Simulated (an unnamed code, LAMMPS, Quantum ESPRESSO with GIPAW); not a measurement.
# What 73Ge and 33S NMR sees in a model thiogermanate glass

The model is a thiogermanate glass of 24 atoms, Ge4K8S12, relaxed by DFT.

```csv
atom,surroundings,further,mean bond (Å),bridge angle (°)
Ge1,Ge[4],next 1 Ge,2.255,119
Ge2,Ge[4],next 2 Ge,2.246,114
Ge3,Ge[4],next 3 Ge,2.245,124
Ge4,Ge[4],next 2 Ge,2.255,120
S13,bridging Ge-S-Ge,near 4 K,2.351,133
S14,non-bridging Ge-S,near 4 K,2.201,-
S15,non-bridging Ge-S,near 4 K,2.139,-
S16,non-bridging Ge-S,near 5 K,2.240,-
S17,non-bridging Ge-S,near 4 K,2.170,-
S18,bridging Ge-S-Ge,near 4 K,2.311,121
S19,non-bridging Ge-S,near 4 K,2.197,-
S20,non-bridging Ge-S,near 4 K,2.168,-
S21,bridging Ge-S-Ge,near 5 K,2.315,119
S22,bridging Ge-S-Ge,near 3 K,2.286,107
S23,non-bridging Ge-S,near 5 K,2.203,-
S24,non-bridging Ge-S,near 4 K,2.160,-
```

**Question.** What NMR parameters does DFT with PBE give for these sites (GIPAW shieldings, PAW field gradients)?

σ_iso holds no macroscopic shape term. C_Q is for 73Ge and 33S.

```csv
atom,σ_iso (ppm),span (ppm),C_Q (MHz),η_Q
Ge1,1089,176,-39.4,0.41
Ge2,1117,356,48.2,0.73
Ge3,1166,287,27.0,0.14
Ge4,1120,519,-55.1,0.75
S13,293.3,286.0,-24.9,0.78
S14,306.0,335.8,-27.4,0.14
S15,364.4,329.7,-29.7,0.03
S16,304.4,382.9,-26.6,0.10
S17,311.4,380.7,-29.7,0.09
S18,266.0,263.5,23.7,0.96
S19,322.2,325.3,-27.6,0.07
S20,323.7,327.2,-28.7,0.06
S21,287.4,230.7,23.8,0.91
S22,224.5,185.6,26.5,0.68
S23,323.9,311.8,-28.7,0.12
S24,303.2,388.4,-28.8,0.16
```

The shares of structural units belong to this one small cell, cooled at 20 K/ps, and are not those of a real glass. The network was inherited from an oxide model and only relaxed after the swap, so homopolar bonds and edge-sharing tetrahedra are likely too rare. The k mesh (2×2×2, shifted) is coarse and was not converged for this cell.

Source: calculation with the unnamed code and Quantum ESPRESSO with GIPAW.

Measured cost of this study's runs, whether or not they are used above (PBE, K2GeS3, 24 atoms, k-mesh 2×2×2), on shared hosts:

| program | run | cutoff | hardware | wall time |
| --- | --- | --- | --- | --- |
| unnamed code | SCF and fields at the nuclei | 420 eV | 4 threads of Arm Neoverse V1 | 20 s |

Each time is that of one step. Some steps read the files of earlier runs, which need not all be listed here.

[Logs are printed without paths, hosts, clocks, repeated set-up lines and the standing remarks that a program may print on its own settings, such as how far it seeks lower states.]

[Hosts, paths, dates, database ids (printed as entryN), source tags and the programs' standing remarks are cut or masked in the printed files.]

[Where a shifted k mesh is named, it is that of the shielding runs; field gradients and relaxations by the unnamed code can have run on the unshifted mesh.]

[This study's Quantum ESPRESSO runs used a patched development version (8.0dev).]
